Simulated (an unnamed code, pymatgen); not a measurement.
**Indexing a powder pattern**

Radiation: neutrons of λ = 1.225 Å. One phase. Its formula is Rb2Na.

Calculated pattern (pymatgen): kinematic powder neutron diffraction, constant wavelength, bound coherent scattering lengths of natural elements, Lorentz factor 1/(sin² θ cos θ), nuclear scattering alone, no thermal factor. Listed are lines of intensity 1 or more between 2° and 35°.

2θ in degrees (relative intensity): 14.656 (21), 15.308 (13), 15.329 (13), 18.496 (100), 18.548 (100), 21.066 (44), 21.115 (44), 22.060 (24), 23.665 (6.6), 23.734 (6.3), 25.749 (7.1), 25.759 (14), 25.850 (6.9), 29.558 (8.2), 29.865 (15), 29.943 (15), 30.000 (45), 30.658 (13), 30.688 (25), 30.787 (13), 33.502 (8.6), 33.581 (8.4), 33.814 (2.8), 33.824 (2.8), 33.867 (2.9), 33.897 (2.7)

Q: What are the crystal system, the lattice parameters and the possible space groups?

The lines index on monoclinic axes, where 1/d² = h²a*² + k²b*² + l²c*² + 2hl a*c* cos β*. Least squares over the listed lines gives a*² = 0.025018, b*² = 0.022269, c*² = 0.010841 and 2a*c* cos β* = 0.010713 Å⁻².

```
2θ (°)  1/d² obs     hkl  1/d² calc
14.656   0.04337     002    0.04336
15.308   0.04729     110    0.04729
15.329   0.04742  1 1 -1    0.04741
18.496   0.06884     111    0.06884
18.548   0.06923  1 1 -2    0.06922
21.066   0.08907     020    0.08908
21.115   0.08948  2 0 -1    0.08949
22.060   0.09757     003    0.09757
23.665   0.11208     112    0.11208
23.734   0.11272  1 1 -3    0.11272
25.749   0.13234     201    0.13234
25.759   0.13244     022    0.13244
25.850   0.13336  2 0 -3    0.13336
29.558   0.17345     004    0.17346
29.865   0.17699     113    0.17700
29.943   0.17790  1 1 -4    0.17789
30.000   0.17856  2 2 -1    0.17856
30.658   0.18629     202    0.18629
```

(The table shows the first 18 lines; the rest index alike.) Cell: a = 6.6859 Å, b = 6.7011 Å, c = 10.1565 Å, β = 108.98°; volume 430.3 Å³. Other choices of a and c in the same plane describe the same lattice.

All indices obey h+k=2n, so the lattice is C-centred (C). The space group sets no further condition on zones or rows. Absences alone leave C2, Cm and C2/m; intensities must choose among them.

In the model, 2 formula units of Rb2Na fill the cell, 71.7 Å³ a site, density 1.50 g/cm³.

The structure behind the pattern is Rb2Na in C2/m (no. 12):

| site | atom | x | y | z |
| --- | --- | --- | --- | --- |
| 4i | Rb | 0.6455 | 0 | 0.2920 |
| 2a | Na | 0 | 0 | 0 |

A made-up structure: cell and coordinates come from a PBE relaxation of a made-up starting structure.

Measured cost of the runs behind these results (Rb2Na), all on 4 threads of Arm Neoverse V2, shared host:

| program | run | level | atoms | k-mesh | cutoff | wall time |
| --- | --- | --- | --- | --- | --- | --- |
| pymatgen | neutron powder pattern | – | – | – | – | 1.1 s |
| unnamed code | cell relaxation | PBE | 3 | 7×7×3 | 420 eV | 41 s |

[Logs are printed without paths, hosts, clocks, repeated set-up lines and the standing remarks that a program may print on its own settings, such as how far it seeks lower states.]

[A formula made up here can match a known compound.]
